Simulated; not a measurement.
## O_N (−1) in a 54-atom cell of GaN (F-43m)

Wanted: the geometry of O_N at charge −1 in GaN (F-43m), and the states that it brings. We take a cell of 54 host atoms with 1 N taken out and 1 O put in.

Program: an electronic-structure code. Level of theory: plane-wave PAW DFT, r2SCAN; relaxation of all atoms of a supercell at fixed charge in a uniform background; PAW set soft_1. Results are calculated unless marked as measured.

## (1) The starting structure

The cell holds 54 atoms: 27 Ga, 26 N and 1 O. Cell: a = 9.542 Å, b = 9.542 Å, c = 9.542 Å, α = 60.0°, β = 60.0°, γ = 60.0°. It derives from GaN (space group F-43m). Nearest the centre at fractional (0.417, 0.417, 0.417): O28 at 0.00 Å, Ga29 at 1.95 Å, Ga45 at 1.95 Å, Ga33 at 1.95 Å, Ga27 at 1.95 Å, N46 at 3.18 Å, N34 at 3.18 Å, N16 at 3.18 Å. The cell carries charge −1.

As a file:

```xyz
54
Lattice="0.0000 6.7473 6.7473 6.7473 0.0000 6.7473 6.7473 6.7473 0.0000" Properties=species:S:1:pos:R:3 pbc="T T T"
Ga    0.0000    0.0000    0.0000
N     1.1245    1.1245    1.1245
Ga    2.2491    2.2491    0.0000
N     3.3736    3.3736    1.1245
Ga    4.4982    4.4982    0.0000
N     5.6227    5.6227    1.1245
Ga    2.2491    0.0000    2.2491
N     3.3736    1.1245    3.3736
Ga    4.4982    2.2491    2.2491
N     5.6227    3.3736    3.3736
Ga    6.7473    4.4982    2.2491
N     7.8718    5.6227    3.3736
Ga    4.4982    0.0000    4.4982
N     5.6227    1.1245    5.6227
Ga    6.7473    2.2491    4.4982
N     7.8718    3.3736    5.6227
Ga    8.9964    4.4982    4.4982
N    10.1209    5.6227    5.6227
Ga    0.0000    2.2491    2.2491
N     1.1245    3.3736    3.3736
Ga    2.2491    4.4982    2.2491
N     3.3736    5.6227    3.3736
Ga    4.4982    6.7473    2.2491
N     5.6227    7.8718    3.3736
Ga    2.2491    2.2491    4.4982
N     3.3736    3.3736    5.6227
Ga    4.4982    4.4982    4.4982
O     5.6227    5.6227    5.6227
Ga    6.7473    6.7473    4.4982
N     7.8718    7.8718    5.6227
Ga    4.4982    2.2491    6.7473
N     5.6227    3.3736    7.8718
Ga    6.7473    4.4982    6.7473
N     7.8718    5.6227    7.8718
Ga    8.9964    6.7473    6.7473
N    10.1209    7.8718    7.8718
Ga    0.0000    4.4982    4.4982
N     1.1245    5.6227    5.6227
Ga    2.2491    6.7473    4.4982
N     3.3736    7.8718    5.6227
Ga    4.4982    8.9964    4.4982
N     5.6227   10.1209    5.6227
Ga    2.2491    4.4982    6.7473
N     3.3736    5.6227    7.8718
Ga    4.4982    6.7473    6.7473
N     5.6227    7.8718    7.8718
Ga    6.7473    8.9964    6.7473
N     7.8718   10.1209    7.8718
Ga    4.4982    4.4982    8.9964
N     5.6227    5.6227   10.1209
Ga    6.7473    6.7473    8.9964
N     7.8718    7.8718   10.1209
Ga    8.9964    8.9964    8.9964
N    10.1209   10.1209   10.1209
```

The host's dielectric constants go in as inputs: 6.00 for the electrons alone, 10.56 with the ions, computed on the host (DFPT, PBEsol, on the r2SCAN cell), and a cell off the functional's own equilibrium shifts the ionic part.

The cell's shortest repeat is 9.5 Å.

## (2) Relaxing the atoms, r2SCAN

Each atom starts 0.05 Å or so off its site in a random direction: a symmetric start keeps its symmetry, and would miss off-centre moves and Jahn–Teller distortions. Forces are taken on a 2×2×2 shifted mesh. The cell holds 1 electron more than the neutral one, with a uniform background that keeps it neutral on the whole.

File qm1.relax/input.yaml:

```yaml
crystal:
  lattice:
    - [0.0, 2.24909694, 2.24909694]
    - [2.24909694, 0.0, 2.24909694]
    - [2.24909694, 2.24909694, 0.0]
  atoms:
    - { symbol: Ga, position: [0.0, 0.0, 0.0] }
    - { symbol: "N", position: [0.25, 0.25, 0.25] }
  supercell: [3, 3, 3]
  defects: [{ substitution: { at: 27, symbol: O } }]
total_charge: -1
basis:
  ecutwfc: 500
  xc_grid: 2
hamiltonian:
  xc: r2scan
  pseudopotentials: { kind: paw, paw: { folder: soft_1 } }
kpoints:
  mp_grid: { grid: [2, 2, 2], shift: [0.5, 0.5, 0.5] }
scf:
  occupations: { method: fixed }
  max_iter: 100
output:
  forces: true
  charged_corrections:
    epsilon: 6.0
    static_epsilon: 10.56
    defect_position: [0.416667, 0.416667, 0.416667]
relax:
  f_tol: 0.02
  max_steps: 60
  random_displacement: { amplitude: 0.05, seed: 312 }
checkpoint:
  write: "../qm1.relax.run"
  compress: false
  write_wavefunctions: false
  write_every: 100000
```

Command:

```sh
dft run input.yaml --threads 8 --pin off --max-ram 18841MiB --backend cpu --events-out ev --progress --plain --runs-dir out
```

Numbers of over 12 decimals in the logs are rounded to 6 here.

What it wrote:

```text
[... repeated set-up lines and file paths are left out, and long positions are rounded to six places ...]
Engine: dft, aarch64-unknown-linux-gnu
Pseudopotentials: kind: paw
Pseudopotential: Ga, paw, valence charge 13, recommended cutoff 500 eV (meta_gga), soft_1/Ga.paw
Pseudopotential: N, paw, valence charge 5, recommended cutoff 500 eV (meta_gga), soft_1/N.paw
Pseudopotential: O, paw, valence charge 6, recommended cutoff 500 eV (meta_gga), soft_1/O.paw
Functional definition: r2SCAN
  parameter k0 = 0.174
  parameter k1 = 0.065
  parameter a1 = 4.9479
  exchange = r2scan_x(k0 = k0, k1 = k1, a1 = a1)
  correlation = r2scan_c
Crystal: 54 atoms, lattice volume = 614.353 Å³
Basis set: ecut = 500 eV, 15593 PW (Γ), exchange–correlation on 144×144×144 points (8 copies of the dense FFT grid, shifted against one another)
Bands: 298, of which v1, the nominal top of the filled ones, is band 244 counted from 1 (243 counted from 0)
Symmetry: 1 space group operations
k-points: 4 of 8 (time reversal used)
Non-local potential: Ga, projectors of the file, l = 0: 2, l = 1: 2, l = 2: 3, l = 3: 1
Non-local potential: N, projectors of the file, l = 0: 2, l = 1: 2, l = 2: 1
Non-local potential: O, projectors of the file, l = 0: 2, l = 1: 2, l = 2: 1
PAW form: soft (Blöchl's): semilocal exchange-correlation on the pseudo side does not see the compensation charge
PAW frozen core: Ga, regenerated for the run's functional (the file was generated under x = pbe(κ = 0.804, μ = 0.219515), c = pbe(β = 0.066725))
PAW frozen core: N, regenerated for the run's functional (the file was generated under x = pbe(κ = 0.804, μ = 0.219515), c = pbe(β = 0.066725))
PAW frozen core: O, regenerated for the run's functional (the file was generated under x = pbe(κ = 0.804, μ = 0.219515), c = pbe(β = 0.066725))
PAW one-centre angular grid: Ga, 590 points (default); XC on 160 Gauss nodes
PAW one-centre angular grid: N, 302 points (default); XC on 160 Gauss nodes
PAW one-centre angular grid: O, 302 points (default); XC on 160 Gauss nodes
Initial density: superposition of atomic densities (chi_scale 0.1, normalization cell, long waves kept (reshape's long-wave potential 0.19 eV rms))
Initial wavefunctions: pseudopotential atomic-orbital guess
Functional: x = r2scan, c = r2scan; τ floored in thin density (d = 2e-4 eV/Å³)
SCF iter   1: F=—  HF=-112943.261088 eV  |F-HF|=—  |Δ(HF+E_count)|=         —  Δρ=1.13e-1  dr2=7.41e1  dr2_τ=7.99e0  ethr=3.10e-3  ⟨swp⟩=5.0  Hψ=3168  notcnv=0  defer=197
preconditioner: auto → Resta (q_TF=auto, 2.626 Å⁻¹)  ε∞=4.5  [insulator: Δε(μ)=0.595 eV  Ē_g=17.716 eV  n_scr=168 (ndim 8)  ℏωp=33.1 eV  f_vac=0.000  ε∞_Penn≈4.5]
SCF iter   2: F=—  HF=-112928.567392 eV  |F-HF|=—  |Δ(HF+E_count)|=    1.47e1  Δρ=5.03e-2  dr2=9.00e0  dr2_τ=1.23e0  ethr=3.10e-3  ⟨swp⟩=3.0  Hψ=2315  notcnv=0  defer=206
SCF iter   3: F=—  HF=-112929.576182 eV  |F-HF|=—  |Δ(HF+E_count)|=    1.01e0  Δρ=2.02e-2  dr2=1.78e0  dr2_τ=1.32e-1  ethr=1.84e-3  ⟨swp⟩=2.0  Hψ=1988  notcnv=0  defer=205
SCF iter   4: F=—  HF=-112929.554918 eV  |F-HF|=—  |Δ(HF+E_count)|=   2.13e-2  Δρ=6.55e-3  dr2=2.43e-1  dr2_τ=3.20e-2  ethr=3.66e-4  ⟨swp⟩=3.0  Hψ=1995  notcnv=0  defer=208
SCF iter   5: F=—  HF=-112929.538258 eV  |F-HF|=—  |Δ(HF+E_count)|=   1.67e-2  Δρ=2.41e-3  dr2=2.04e-2  dr2_τ=1.19e-3  ethr=4.98e-5  ⟨swp⟩=3.0  Hψ=2293  notcnv=0  defer=208
SCF iter   6: F=—  HF=-112929.551672 eV  |F-HF|=—  |Δ(HF+E_count)|=   1.34e-2  Δρ=4.34e-4  dr2=1.41e-3  dr2_τ=5.87e-5  ethr=4.19e-6  ⟨swp⟩=2.0  Hψ=1985  notcnv=0  defer=208
SCF iter   7: F=—  HF=-112929.551702 eV  |F-HF|=—  |Δ(HF+E_count)|=   3.03e-5  Δρ=1.90e-4  dr2=1.89e-4  dr2_τ=1.92e-5  ethr=2.88e-7  ⟨swp⟩=2.0  Hψ=1985  notcnv=0  defer=208
SCF iter   8: F=—  HF=-112929.551596 eV  |F-HF|=—  |Δ(HF+E_count)|=   1.06e-4  Δρ=5.62e-5  dr2=1.02e-5  dr2_τ=4.31e-7  ethr=3.87e-8  ⟨swp⟩=2.0  Hψ=1977  notcnv=0  defer=208
SCF iter   9: F=-112929.551621 eV  HF=-112929.551622 eV  |F-HF|=1.39e-6  |Δ(HF+E_count)|=   2.60e-5  Δρ=2.06e-5  dr2=2.28e-6  dr2_τ=2.58e-7  ethr=2.05e-9  ⟨swp⟩=4.0  Hψ=3889  notcnv=0
SCF 1 converged in 9 iterations: F = -112929.551621 eV  dr2 = 2.28e-6
  greatest PAW one-centre occupation: 0.994 electrons in one spin orbital (limit 2), on the Ga atom at site 44 (counted from 0), in its partial waves of l = 2
relax step   1: F+E_penalty+E_count = -112929.55162108 eV  Δ(F+E_penalty+E_count) = +0.000e0 eV  max|allowed force component| = 1.640e0 eV/Å  Δτ_max = 0.0000 Å  (9 SCF iters, dr2 threshold 1.00e-5 eV, accepted)
[... the SCF cycles and remarks between the steps are left out from here to the last step ...]
relax step   2: F+E_penalty+E_count = -112930.56147924 eV  Δ(F+E_penalty+E_count) = -1.010e0 eV  max|allowed force component| = 8.460e-1 eV/Å  Δτ_max = 0.0482 Å  (6 SCF iters, dr2 threshold 1.00e-4 eV, accepted)
relax step   3: F+E_penalty+E_count = -112930.91008727 eV  Δ(F+E_penalty+E_count) = -3.486e-1 eV  max|allowed force component| = 3.233e-2 eV/Å  Δτ_max = 0.0450 Å  (6 SCF iters, dr2 threshold 4.47e-5 eV, accepted)
relax step   4: F+E_penalty+E_count = -112930.91009252 eV  Δ(F+E_penalty+E_count) = -5.247e-6 eV  max|allowed force component| = 3.222e-2 eV/Å  Δτ_max = 0.0000 Å  (4 SCF iters, accepted)
SCF iter   1: F=—  HF=-112930.910099 eV  |F-HF|=—  |Δ(HF+E_count)|=         —  Δρ=5.18e-4  dr2=6.71e-4  dr2_τ=2.80e-3  ethr=2.11e-6  ⟨swp⟩=3.0  Hψ=2324  notcnv=0  defer=208
SCF iter   2: F=—  HF=-112930.910670 eV  |F-HF|=—  |Δ(HF+E_count)|=   5.72e-4  Δρ=2.63e-4  dr2=1.53e-4  dr2_τ=3.19e-6  ethr=1.38e-7  ⟨swp⟩=2.0  Hψ=2281  notcnv=0  defer=208
SCF iter   3: F=—  HF=-112930.910675 eV  |F-HF|=—  |Δ(HF+E_count)|=   4.38e-6  Δρ=4.41e-5  dr2=8.99e-6  dr2_τ=8.29e-7  ethr=3.14e-8  ⟨swp⟩=2.0  Hψ=1977  notcnv=0  defer=191
SCF iter   4: F=—  HF=-112930.910641 eV  |F-HF|=—  |Δ(HF+E_count)|=   3.33e-5  Δρ=2.38e-5  dr2=2.67e-6  dr2_τ=3.32e-7  ethr=1.84e-9  ⟨swp⟩=2.0  Hψ=1977  notcnv=0  defer=191
SCF iter   5: F=—  HF=-112930.910641 eV  |F-HF|=—  |Δ(HF+E_count)|=   2.76e-7  Δρ=7.85e-6  dr2=3.15e-7  dr2_τ=1.64e-8  ethr=5.48e-10  ⟨swp⟩=2.0  Hψ=1977  notcnv=0  defer=191
SCF iter   6: F=-112930.910641 eV  HF=-112930.910641 eV  |F-HF|=5.05e-9  |Δ(HF+E_count)|=   5.55e-8  Δρ=2.11e-6  dr2=2.75e-8  dr2_τ=3.24e-9  ethr=2.05e-11  ⟨swp⟩=4.0  Hψ=3888  notcnv=0
SCF 5 converged in 6 iterations: F = -112930.910641 eV  dr2 = 2.75e-8
relax step   5: F+E_penalty+E_count = -112930.91064106 eV  Δ(F+E_penalty+E_count) = -5.485e-4 eV  max|allowed force component| = 1.474e-2 eV/Å  Δτ_max = 0.0057 Å  (6 SCF iters, accepted)
NSCF: frozen V_eff on 4 k-points
the band table was solved once a step of the walk had ended and its energy, with any forces and stress, was formed, with the checks that follow a solve (4615 applications of the Hamiltonian). They found nothing against the state; [...]
iter 1 solved again at ethr=5.69e-12 eV; its pass at ethr=3.10e-3 eV (dr2=2.78e-8 eV) is discarded
SCF iter   1: F=—  HF=-112930.910641 eV  |F-HF|=—  |Δ(HF+E_count)|=         —  Δρ=2.11e-6  dr2=2.75e-8  dr2_τ=3.24e-9  ethr=5.69e-12  ⟨swp⟩=1.0  Hψ=3312  notcnv=0
SCF iter   2: F=-112930.910641 eV  HF=-112930.910641 eV  |F-HF|=4.37e-9  |Δ(HF+E_count)|=   3.06e-9  Δρ=1.00e-6  dr2=6.25e-9  dr2_τ=5.09e-10  ethr=5.64e-12  ⟨swp⟩=3.0  Hψ=3156  notcnv=0
SCF 6 converged in 2 iterations: F = -112930.910641 eV  dr2 = 6.25e-9
NSCF: frozen V_eff on 4 k-points
the band table was solved once a step of the walk had ended and its energy, with any forces and stress, was formed, with the checks that follow a solve (3591 applications of the Hamiltonian). They found nothing against the state; [...]
SCF converged after 2 iterations
Free energy (F): -112930.910641 eV
Harris-Foulkes:  -112930.910641 eV  (|F-HF|=4.37e-9)
Internal energy: -112930.910641 eV  (E = F + TS)
E sigma→0 (E₀):  -112930.910641 eV
Fermi energy:    13.016173 eV
--- Per-component energies (eV) ---
  E_band       = -413.462056
  E_kinetic    = 6557.525319
  E_local      = -38262.970971  (includes V_loc(G=0)·N_el)
  E_nonlocal   = -1416.699603
  E_hartree    = 24267.178614
  E_xc         = -3155.134315
  E_vxc        = -3821.714369  (∫ρ·V_xc dr)
  E_paw        = -57844.070886  (= ΣΔE_a)
  E_vpaw       = -12213.576767  (= ΣTr[D̂ρ^β])
  E_aug_tail   = 0.000691  (compensation charges beyond the density's cutoff)
  E_vtau       = 209.616709  (kinetic-family band-sum trace: ∫τ·v_τ [+ j·A + Jᵃ·Aᵃ] dr)
  E_ewald      = -43058.306100
  E_core_change = -18.433390  (= ΣΔE_core)
  E_smearing   = -0.000000  (= −TS)
  E_closure    = 0.000000  (closes the sum)
  E_deformation_potential = -18.069156  (in the stress; not in F)
  Σ components = -112930.910641   (vs F -112930.910641, Δ=0.00e0)
--- Forces (eV/Å), atoms counted from 1 ---
  atom   1  Ga    -0.00121461     0.00002034     0.00067376
  atom   2  N      0.00200177    -0.00215063    -0.00147015
  [... 9 atoms left out ...]
  atom  12  N     -0.00985124     0.00510008    -0.00373365
  [... 3 atoms left out ...]
  atom  16  N     -0.00146800     0.00152788     0.00908817
  [... 10 atoms left out ...]
  atom  27  Ga    -0.00117248     0.00535865    -0.01381254
  atom  28  O      0.00190547     0.00301170     0.00082920
  atom  29  Ga    -0.01057299    -0.00540645    -0.01294978
  atom  30  N      0.00704124     0.00598653    -0.00967581
  [... 2 atoms left out ...]
  atom  33  Ga    -0.00332037    -0.00243337     0.01132430
  atom  34  N     -0.01037005    -0.01482716     0.00142727
  [... 10 atoms left out ...]
  atom  45  Ga    -0.00173948    -0.00384332     0.00450278
  atom  46  N     -0.00941702    -0.00771159     0.00392343
  [... 8 atoms left out ...]
  max |Σ_I F_I| component: 5.18e-3 eV/Å
--- Charged-cell corrections in eV (Makov–Payne, q = -1.000 e, ε = 10.560) ---
  F (periodic)     = -112930.910641  (uncorrected; the corrections below are reported, never added to it)
  E_corr1          = +0.231646  (monopole, q²α_M/2εL)
  F Makov-Payne    = -112930.678995  (F + E_corr1; no measured alignment; for a localised charge, not one spread in a band: unchecked)
  no potential alignment in this run, which stands beside a crystal: run the host's input off dft write-host-input, and read the two finished runs by dft place-levels (neither reads a slab, a wire or a sheet, whose cell leaves a vacuum)
--- Band table (eV) ---
  k-point 0: bands = ["-10.7511", "-7.2232", "-6.7698", "-6.5947", [... 290 left out ...] "18.7961", "18.9427", "20.0247", "20.0254"]
  k-point 1: bands = ["-10.7509", "-7.0463", "-6.8903", "-6.7449", [... 290 left out ...] "18.4474", "19.0993", "19.2623", "19.5970"]
  [... further k-points left out ...]
--- Relaxed structure (5 steps of the walk, 5 accepted, 0 SCFs on fresh bases) ---
  F+E_penalty+E_count = -112930.91064106 eV   max|allowed force component| = 1.474e-2 eV/Å
  atoms:
    - { symbol: Ga, position: [0.000195, -0.000602, 0.000382] }
    - { symbol: N, position: [0.083681, 0.082820, 0.083873] }
    [... 9 atoms left out ...]
    - { symbol: N, position: [0.082928, 0.416420, 0.750553] }
    [... 3 atoms left out ...]
    - { symbol: N, position: [0.082845, 0.749476, 0.417416] }
    [... 10 atoms left out ...]
    - { symbol: Ga, position: [0.331388, 0.330784, 0.331557] }
    - { symbol: O, position: [0.417021, 0.416244, 0.417300] }
    - { symbol: Ga, position: [0.331408, 0.330769, 0.673748] }
    - { symbol: N, position: [0.417349, 0.416555, 0.750320] }
    [... 2 atoms left out ...]
    - { symbol: Ga, position: [0.331283, 0.672617, 0.331790] }
    - { symbol: N, position: [0.417225, 0.749265, 0.417686] }
    [... 10 atoms left out ...]
    - { symbol: Ga, position: [0.673451, 0.330595, 0.331722] }
    - { symbol: N, position: [0.750100, 0.416449, 0.417641] }
    [... 8 atoms left out ...]
```

Elapsed: 2.3 min, on 8 threads of Arm Neoverse V2, shared host; peak memory 4.8 GiB.

The steps of the relaxation:

```tsv
step	energy less that of the first step (eV)	largest force component (eV/Å)
1	0.0000	1.6395
2	-1.0099	0.8460
3	-1.3585	0.0323
4	-1.3585	0.0322
5	-1.3590	0.0147
```

The atoms that moved most (Å, from the sites as typed, ahead of the random displacement, the mean shift of all atoms taken out):

```tsv
atom	dx	dy	dz	length
Ga29	0.031	0.030	-0.028	0.052
Ga45	-0.029	0.030	0.030	0.051
Ga33	0.030	-0.029	0.029	0.051
Ga27	-0.029	-0.030	-0.028	0.050
N30	0.002	0.002	0.006	0.007
N34	0.003	0.006	0.001	0.007
N46	0.006	0.003	0.002	0.007
Ga47	-0.002	0.005	-0.002	0.006
```

The largest force component ends at 0.0147 eV/Å, within the tolerance of 0.02 eV/Å. The energy fell by 1.36 eV, counted from the randomly displaced start.

Neighbours of O28 at the end:

```tsv
atom	distance (Å)
Ga33	1.997
Ga45	1.998
Ga29	1.998
Ga27	2.001
N34	3.181
N30	3.181
N46	3.181
N24	3.184
N32	3.184
N44	3.184
N12	3.184
N40	3.184
N16	3.184
N22	3.186
N26	3.186
N10	3.187
```

(Part 1 of 2 ends here.)

[Logs are printed without paths, hosts, clocks, repeated set-up lines and the standing remarks that a program may print on its own settings, such as how far it seeks lower states.]

[Hosts, paths, dates, database ids (printed as entryN), source tags and the programs' standing remarks are cut or masked in the printed files.]

[A defect's name tells the site on which it was built; relaxed atoms can leave that site.]

[For some hosts the program warned that the k-mesh of the response run may be too coarse for force constants and the static dielectric constant; such warnings are not shown here.]
